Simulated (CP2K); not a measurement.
# Inner-shell spectrum of azomethane, part 2 of 2

Where do the core excitations of azomethane lie (N K edge), and which settings decide that?

CP2K 2026.2; core excitations of azomethane by linear-response TDDFT with core-valence separation.

So far. Step 4 (GW2X correction, N K edge): Against PBEh(45%) in aug-cc-pVDZ, the leading line moves by +5.40 eV, to 399.85 eV. Step 5 (Another functional, N K edge): Against PBEh(45%) in aug-cc-pVDZ, the leading line moves by -6.24 eV, to 388.21 eV; the strength of N2's goes from 0.0586 to 0.0489. The next line of N2 over the strength cut lies 4.03 eV higher, against 5.89.

**6. Another basis, N K edge**

Level of this step: core excitations by linear-response TDDFT with core-valence separation, all-electron GAPW, PBEh(45%) (CP2K).

Changed: basis from aug-cc-pVDZ to 6-311G**.

Contents of run.inp:

```
&GLOBAL
  PROJECT mol
  RUN_TYPE ENERGY
  PRINT_LEVEL LOW
  PREFERRED_DIAG_LIBRARY SCALAPACK
&END GLOBAL
&FORCE_EVAL
  &DFT
    BASIS_SET_FILE_NAME EMSL_BASIS_SETS
    POTENTIAL_FILE_NAME POTENTIAL
    AUTO_BASIS RI_XAS MEDIUM
    CHARGE 0
    &MGRID
      CUTOFF 300
      REL_CUTOFF 50
      NGRIDS 5
    &END MGRID
    &QS
      METHOD GAPW
    &END QS
    &POISSON
      PERIODIC NONE
      PSOLVER WAVELET
    &END POISSON
    &SCF
      SCF_GUESS ATOMIC
      EPS_SCF 1.0E-07
      MAX_SCF 60
    &END SCF
    &XC
      &XC_FUNCTIONAL
        &HYB_GGA_XC_PBEH
          _BETA 0.45
        &END HYB_GGA_XC_PBEH
      &END XC_FUNCTIONAL
      &HF
        FRACTION 0.45
        &MEMORY
          MAX_MEMORY 6000
        &END MEMORY
      &END HF
    &END XC
    &XAS_TDP
      &DONOR_STATES
        DEFINE_EXCITED BY_INDEX
        ATOM_LIST 2
        STATE_TYPES 1s
        N_SEARCH 4
        LOCALIZE
      &END DONOR_STATES
      TAMM_DANCOFF T
      N_EXCITED 30
      GRID N 150 200
      &KERNEL
        RI_REGION 3
        &XC_FUNCTIONAL
          &HYB_GGA_XC_PBEH
            _BETA 0.45
          &END HYB_GGA_XC_PBEH
        &END XC_FUNCTIONAL
        &EXACT_EXCHANGE
          FRACTION 0.45
        &END EXACT_EXCHANGE
      &END KERNEL
    &END XAS_TDP
    &LOCALIZE
    &END LOCALIZE
  &END DFT
  &SUBSYS
    &CELL
      ABC 13 13 13
      PERIODIC NONE
    &END CELL
    &TOPOLOGY
      &CENTER_COORDINATES
      &END CENTER_COORDINATES
    &END TOPOLOGY
    &COORD
      C     1.778473   -0.151136   -0.281670
      N     0.325116   -0.417049   -0.328693
      N    -0.325116    0.417049    0.328693
      C    -1.778473    0.151136    0.281670
      H     1.994277    0.841710   -0.700804
      H     2.292034   -0.920875   -0.867137
      H     2.134943   -0.173985    0.758030
      H    -2.134943    0.173985   -0.758030
      H    -2.292034    0.920875    0.867137
      H    -1.994277   -0.841710    0.700804
    &END COORD
    &KIND C
      BASIS_SET 6-311G**
      POTENTIAL ALL
    &END KIND
    &KIND N
      BASIS_SET 6-311G**
      POTENTIAL ALL
    &END KIND
    &KIND H
      BASIS_SET 6-311G**
      POTENTIAL ALL
    &END KIND
  &END SUBSYS
&END FORCE_EVAL
```

Run with:

```console
$ OMP_NUM_THREADS=4 cp2k.psmp -i run.inp -o run.out
```

Numbers of over 12 decimals in the logs are rounded to 6 here.

Output:

```text
 [... SCF ...]
 Total energy:                                              -189.099020
 [...]
  # Start of calculations for donor state of type 1s for atom   2 of kind N
    The following localized MO(s) have been associated with the donor state(s)
    based on the overlap with the components of a minimal STO basis:
                                             Spin   MO index     overlap(sum)
                                                1          1          0.99906
    The next best overlap for spin 1 is 0.00000 for MO with index    1
    Mulliken population analysis retricted to the associated MO(s) yields:
                                                  Spin  MO index     charge
                                                     1         1      1.000
    Calculations done:
    First singlet XAS excitation energy (eV):                393.927501
  !===========================================================================!
  !     End of TDDFPT driven X-rays absorption spectroscopy calculations      !
  !===========================================================================!
 ENERGY| Total FORCE_EVAL ( QS ) energy [hartree]           -189.099020
```

Wall time 25 s (4 threads of Arm Neoverse V1, shared host); peak memory 1.4 GiB.

Against PBEh(45%) in aug-cc-pVDZ, the leading line moves by -0.52 eV, to 393.93 eV. The next line of N2 over the strength cut lies 7.20 eV higher, against 5.89.

| atom | energy (eV) | states | strength, one atom |
| --- | --- | --- | --- |
| N2 (bonded to C and N), 2 alike | 393.93 | 1 | 0.0606 |
|  | 401.13 | 1 | 0.0324 |
|  | 401.45 | 1 | 0.0041 |
|  | 402.01 | 1 | 0.0080 |

**7. Full TDDFT, N K edge**

Changed: the Tamm–Dancoff approximation dropped. The orbitals of the earlier run with this functional and basis are copied in, so most of the SCF is skipped.

Contents of run.inp:

```
&GLOBAL
  PROJECT mol
  RUN_TYPE ENERGY
  PRINT_LEVEL LOW
  PREFERRED_DIAG_LIBRARY SCALAPACK
&END GLOBAL
&FORCE_EVAL
  &DFT
    BASIS_SET_FILE_NAME EMSL_BASIS_SETS
    POTENTIAL_FILE_NAME POTENTIAL
    AUTO_BASIS RI_XAS MEDIUM
    CHARGE 0
    &MGRID
      CUTOFF 300
      REL_CUTOFF 50
      NGRIDS 5
    &END MGRID
    &QS
      METHOD GAPW
    &END QS
    &POISSON
      PERIODIC NONE
      PSOLVER WAVELET
    &END POISSON
    &SCF
      SCF_GUESS RESTART
      EPS_SCF 1.0E-07
      MAX_SCF 60
    &END SCF
    &XC
      &XC_FUNCTIONAL
        &HYB_GGA_XC_PBEH
          _BETA 0.45
        &END HYB_GGA_XC_PBEH
      &END XC_FUNCTIONAL
      &HF
        FRACTION 0.45
        &MEMORY
          MAX_MEMORY 6000
        &END MEMORY
      &END HF
    &END XC
    &XAS_TDP
      &DONOR_STATES
        DEFINE_EXCITED BY_INDEX
        ATOM_LIST 2
        STATE_TYPES 1s
        N_SEARCH 4
        LOCALIZE
      &END DONOR_STATES
      TAMM_DANCOFF F
      N_EXCITED 30
      GRID N 150 200
      &KERNEL
        RI_REGION 3
        &XC_FUNCTIONAL
          &HYB_GGA_XC_PBEH
            _BETA 0.45
          &END HYB_GGA_XC_PBEH
        &END XC_FUNCTIONAL
        &EXACT_EXCHANGE
          FRACTION 0.45
        &END EXACT_EXCHANGE
      &END KERNEL
    &END XAS_TDP
    &LOCALIZE
    &END LOCALIZE
  &END DFT
  &SUBSYS
    &CELL
      ABC 13 13 13
      PERIODIC NONE
    &END CELL
    &TOPOLOGY
      &CENTER_COORDINATES
      &END CENTER_COORDINATES
    &END TOPOLOGY
    &COORD
      C     1.778473   -0.151136   -0.281670
      N     0.325116   -0.417049   -0.328693
      N    -0.325116    0.417049    0.328693
      C    -1.778473    0.151136    0.281670
      H     1.994277    0.841710   -0.700804
      H     2.292034   -0.920875   -0.867137
      H     2.134943   -0.173985    0.758030
      H    -2.134943    0.173985   -0.758030
      H    -2.292034    0.920875    0.867137
      H    -1.994277   -0.841710    0.700804
    &END COORD
    &KIND C
      BASIS_SET aug-cc-pVDZ
      POTENTIAL ALL
    &END KIND
    &KIND N
      BASIS_SET aug-cc-pVDZ
      POTENTIAL ALL
    &END KIND
    &KIND H
      BASIS_SET aug-cc-pVDZ
      POTENTIAL ALL
    &END KIND
  &END SUBSYS
&END FORCE_EVAL
```

Output:

```text
 [... SCF ...]
 Total energy:                                              -189.081660
 [...]
  # Start of calculations for donor state of type 1s for atom   2 of kind N
    The following localized MO(s) have been associated with the donor state(s)
    based on the overlap with the components of a minimal STO basis:
                                             Spin   MO index     overlap(sum)
                                                1          1          0.99163
    The next best overlap for spin 1 is 0.00000 for MO with index    1
    Mulliken population analysis retricted to the associated MO(s) yields:
                                                  Spin  MO index     charge
                                                     1         1      0.991
    Calculations done:
    First singlet XAS excitation energy (eV):                394.452588
  !===========================================================================!
  !     End of TDDFPT driven X-rays absorption spectroscopy calculations      !
  !===========================================================================!
 ENERGY| Total FORCE_EVAL ( QS ) energy [hartree]           -189.081660
```

The job ended after 10 s (4 threads; peak memory 1.7 GiB).

Against PBEh(45%) in aug-cc-pVDZ, the leading lines stay where they were.

**8. Scalar relativity, N K edge**

Changed: relativity from none to ZORA.

Contents of run.inp:

```
&GLOBAL
  PROJECT mol
  RUN_TYPE ENERGY
  PRINT_LEVEL LOW
  PREFERRED_DIAG_LIBRARY SCALAPACK
&END GLOBAL
&FORCE_EVAL
  &DFT
    BASIS_SET_FILE_NAME EMSL_BASIS_SETS
    POTENTIAL_FILE_NAME POTENTIAL
    AUTO_BASIS RI_XAS MEDIUM
    CHARGE 0
    &MGRID
      CUTOFF 300
      REL_CUTOFF 50
      NGRIDS 5
    &END MGRID
    &QS
      METHOD GAPW
    &END QS
    &POISSON
      PERIODIC NONE
      PSOLVER WAVELET
    &END POISSON
    &SCF
      SCF_GUESS ATOMIC
      EPS_SCF 1.0E-07
      MAX_SCF 60
    &END SCF
    &RELATIVISTIC
      METHOD ZORA
      ZORA_TYPE MP
      TRANSFORMATION ATOM
    &END RELATIVISTIC
    &XC
      &XC_FUNCTIONAL
        &HYB_GGA_XC_PBEH
          _BETA 0.45
        &END HYB_GGA_XC_PBEH
      &END XC_FUNCTIONAL
      &HF
        FRACTION 0.45
        &MEMORY
          MAX_MEMORY 6000
        &END MEMORY
      &END HF
    &END XC
    &XAS_TDP
      &DONOR_STATES
        DEFINE_EXCITED BY_INDEX
        ATOM_LIST 2
        STATE_TYPES 1s
        N_SEARCH 4
        LOCALIZE
      &END DONOR_STATES
      TAMM_DANCOFF T
      N_EXCITED 30
      GRID N 150 200
      &KERNEL
        RI_REGION 3
        &XC_FUNCTIONAL
          &HYB_GGA_XC_PBEH
            _BETA 0.45
          &END HYB_GGA_XC_PBEH
        &END XC_FUNCTIONAL
        &EXACT_EXCHANGE
          FRACTION 0.45
        &END EXACT_EXCHANGE
      &END KERNEL
    &END XAS_TDP
    &LOCALIZE
    &END LOCALIZE
  &END DFT
  &SUBSYS
    &CELL
      ABC 13 13 13
      PERIODIC NONE
    &END CELL
    &TOPOLOGY
      &CENTER_COORDINATES
      &END CENTER_COORDINATES
    &END TOPOLOGY
    &COORD
      C     1.778473   -0.151136   -0.281670
      N     0.325116   -0.417049   -0.328693
      N    -0.325116    0.417049    0.328693
      C    -1.778473    0.151136    0.281670
      H     1.994277    0.841710   -0.700804
      H     2.292034   -0.920875   -0.867137
      H     2.134943   -0.173985    0.758030
      H    -2.134943    0.173985   -0.758030
      H    -2.292034    0.920875    0.867137
      H    -1.994277   -0.841710    0.700804
    &END COORD
    &KIND C
      BASIS_SET aug-cc-pVDZ
      POTENTIAL ALL
    &END KIND
    &KIND N
      BASIS_SET aug-cc-pVDZ
      POTENTIAL ALL
    &END KIND
    &KIND H
      BASIS_SET aug-cc-pVDZ
      POTENTIAL ALL
    &END KIND
  &END SUBSYS
&END FORCE_EVAL
```

Output:

```text
 [... SCF ...]
 Total energy:                                              -189.203846
 [...]
  # Start of calculations for donor state of type 1s for atom   2 of kind N
    The following localized MO(s) have been associated with the donor state(s)
    based on the overlap with the components of a minimal STO basis:
                                             Spin   MO index     overlap(sum)
                                                1          2          0.98496
    The next best overlap for spin 1 is 0.00000 for MO with index    1
    Mulliken population analysis retricted to the associated MO(s) yields:
                                                  Spin  MO index     charge
                                                     1         2      0.984
    Calculations done:
    First singlet XAS excitation energy (eV):                395.007516
  !===========================================================================!
  !     End of TDDFPT driven X-rays absorption spectroscopy calculations      !
  !===========================================================================!
 ENERGY| Total FORCE_EVAL ( QS ) energy [hartree]           -189.203846
```

It took 32 s on 4 threads; peak memory 1.7 GiB; 83 s of CPU time.

Against PBEh(45%) in aug-cc-pVDZ, the leading line moves by +0.56 eV, to 395.01 eV.

**9. A changed run, N K edge**

In this try the input is made faulty on purpose, to show what that does.

Contents of run.inp:

```
&GLOBAL
  PROJECT mol
  RUN_TYPE ENERGY
  PRINT_LEVEL LOW
  PREFERRED_DIAG_LIBRARY SCALAPACK
&END GLOBAL
&FORCE_EVAL
  &DFT
    BASIS_SET_FILE_NAME EMSL_BASIS_SETS
    POTENTIAL_FILE_NAME POTENTIAL
    AUTO_BASIS RI_XAS MEDIUM
    CHARGE 0
    &MGRID
      CUTOFF 300
      REL_CUTOFF 50
      NGRIDS 5
    &END MGRID
    &QS
      METHOD GAPW
    &END QS
    &POISSON
      PERIODIC NONE
      PSOLVER WAVELET
    &END POISSON
    &SCF
      SCF_GUESS ATOMIC
      EPS_SCF 1.0E-07
      MAX_SCF 3
    &END SCF
    &XC
      &XC_FUNCTIONAL
        &HYB_GGA_XC_PBEH
          _BETA 0.45
        &END HYB_GGA_XC_PBEH
      &END XC_FUNCTIONAL
      &HF
        FRACTION 0.45
        &MEMORY
          MAX_MEMORY 6000
        &END MEMORY
      &END HF
    &END XC
    &XAS_TDP
      &DONOR_STATES
        DEFINE_EXCITED BY_INDEX
        ATOM_LIST 2
        STATE_TYPES 1s
        N_SEARCH 4
        LOCALIZE
      &END DONOR_STATES
      TAMM_DANCOFF T
      N_EXCITED 30
      GRID N 150 200
      &KERNEL
        RI_REGION 3
        &XC_FUNCTIONAL
          &HYB_GGA_XC_PBEH
            _BETA 0.45
          &END HYB_GGA_XC_PBEH
        &END XC_FUNCTIONAL
        &EXACT_EXCHANGE
          FRACTION 0.45
        &END EXACT_EXCHANGE
      &END KERNEL
    &END XAS_TDP
    &LOCALIZE
    &END LOCALIZE
  &END DFT
  &SUBSYS
    &CELL
      ABC 13 13 13
      PERIODIC NONE
    &END CELL
    &TOPOLOGY
      &CENTER_COORDINATES
      &END CENTER_COORDINATES
    &END TOPOLOGY
    &COORD
      C     1.778473   -0.151136   -0.281670
      N     0.325116   -0.417049   -0.328693
      N    -0.325116    0.417049    0.328693
      C    -1.778473    0.151136    0.281670
      H     1.994277    0.841710   -0.700804
      H     2.292034   -0.920875   -0.867137
      H     2.134943   -0.173985    0.758030
      H    -2.134943    0.173985   -0.758030
      H    -2.292034    0.920875    0.867137
      H    -1.994277   -0.841710    0.700804
    &END COORD
    &KIND C
      BASIS_SET aug-cc-pVDZ
      POTENTIAL ALL
    &END KIND
    &KIND N
      BASIS_SET aug-cc-pVDZ
      POTENTIAL ALL
    &END KIND
    &KIND H
      BASIS_SET aug-cc-pVDZ
      POTENTIAL ALL
    &END KIND
  &END SUBSYS
&END FORCE_EVAL
```

Output:

```text
[banner, memory and clock lines left out]
 [... set-up lines ...]
 [... banner ...]
 TOTAL NUMBERS AND MAXIMUM NUMBERS
  Total number of            - Atomic kinds:                                   3
                             - Atoms:                                         10
                             - Shell sets:                                    62
                             - Shells:                                        66
                             - Primitive Cartesian functions:                110
                             - Cartesian basis functions:                    154
                             - Spherical basis functions:                    146
  Maximum angular momentum of the orbital basis functions:                     2
 SCF PARAMETERS         Density guess:                                    ATOMIC
                        max_scf:                                               3
                        max_scf_history:                                       0
                        max_diis:                                              4
                        eps_scf:                                        1.00E-07
                        eps_scf_history:                                0.00E+00
                        eps_diis:                                       1.00E-01
                        eps_eigval:                                     1.00E-05
                        level_shift [a.u.]:                             0.000000
                        Mixing method:                           DIRECT_P_MIXING
                        No outer SCF
 Extrapolation method: initial_guess
 Number of electrons:                                                         32
 Number of occupied orbitals:                                                 16
 Number of molecular orbitals:                                                16
 Number of orbital functions:                                                146
 Number of independent orbital functions:                                    146
 SCF WAVEFUNCTION OPTIMIZATION
  Step     Update method      Time    Convergence         Total energy    Change
     1 P_Mix/Diag. 0.40E+00    5.6     0.51426356      -189.9222849878 -1.90E+02
     2 P_Mix/Diag. 0.40E+00    1.7     0.31932868      -189.4338009833  4.88E-01
     3 P_Mix/Diag. 0.40E+00    1.8     0.19709159      -189.2350988612  1.99E-01
  Leaving inner SCF loop after reaching     3 steps.
  Electronic density on regular grids:        -24.5316837558        7.4683162442
  Core density on regular grids:               32.0000000000       -0.0000000000
  Hard and soft densities (Lebedev):         -160.1543214361     -152.6860050886
  Total Rho_soft + Rho1_hard - Rho1_soft      -32.0000001033
  Total charge density (r-space):              -0.0000001033
  Total Rho_soft + Rho0_soft (g-space):        -0.0000001559
  Overlap energy of the core charge distribution:               4.50867e-06
  Self energy of the core charge distribution:               -162.287490
  Core Hamiltonian energy:                                    -27.480536
  Hartree energy:                                              60.585992
  Exchange-correlation energy:                                 -6.342366
  Hartree-Fock Exchange energy:                               -11.366819
  GAPW| Exc from hard and soft atomic rho1:                    -8.627651
  GAPW| local Eh = 1 center integrals:                        -33.716234
  Total energy:                                              -189.235099
 *******************************************************************************
 *   ___                                                                       *
 *  /   \                                                                      *
 * [ABORT]                                                                     *
 *  \___/     SCF run NOT converged. To continue the calculation regardless,   *
 *    |             please set the keyword IGNORE_CONVERGENCE_FAILURE.         *
 *  O/|                                                                        *
 * /| |                                                                        *
 * / \                                                            qs_scf.F:702 *
 *******************************************************************************
```

Run time: 11 s. Hardware: 4 threads; peak memory 1.6 GiB.

No converged result was reached; the numbers in the log don't describe the system.

The fault put into the input: the SCF is cut at three steps.

**10. The N K edge level by level**

| level | exact exchange (%) | N2 (eV) |
| --- | --- | --- |
| PBE0 | 25 | 388.21 |
| PBEh(45%) | 45 | 394.45 |
| PBEh(45%) + GW2X | 45 | 399.85 |

Leading lines.

**11. What came out**

```
N 1s ionisation energy, PBEh(45%) + GW2X  : N2 407.29 eV
N K edge, leading lines, PBEh(45%) + GW2X : N2 399.85 eV
```

What this shows: ZORA raises the N K line by 0.56 eV in this basis. At the N K edge the leading line of N2 moves from 388.2 eV (PBE0) to 394.4 eV (PBEh(45%)); with GW2X it lies at 399.9 eV (PBEh(45%)). Lines are vertical, at one geometry, with no vibrational structure. GW2X ionisation energies and lines can be off by 1 to 2 eV either way, and a good line position may hide errors that cancel. These values hold no scalar relativity, about 0.2 eV for N 1s. Rydberg lines, and the discretised continuum above threshold, depend on the basis and the box.

[Banner, clock and machine lines of the logs are left out without a mark of their own.]

[Logs are printed without paths, hosts, clocks, repeated set-up lines and the standing remarks that a program may print on its own settings, such as how far it seeks lower states.]

[Hosts, paths, dates, database ids (printed as entryN), source tags and the programs' standing remarks are cut or masked in the printed files.]
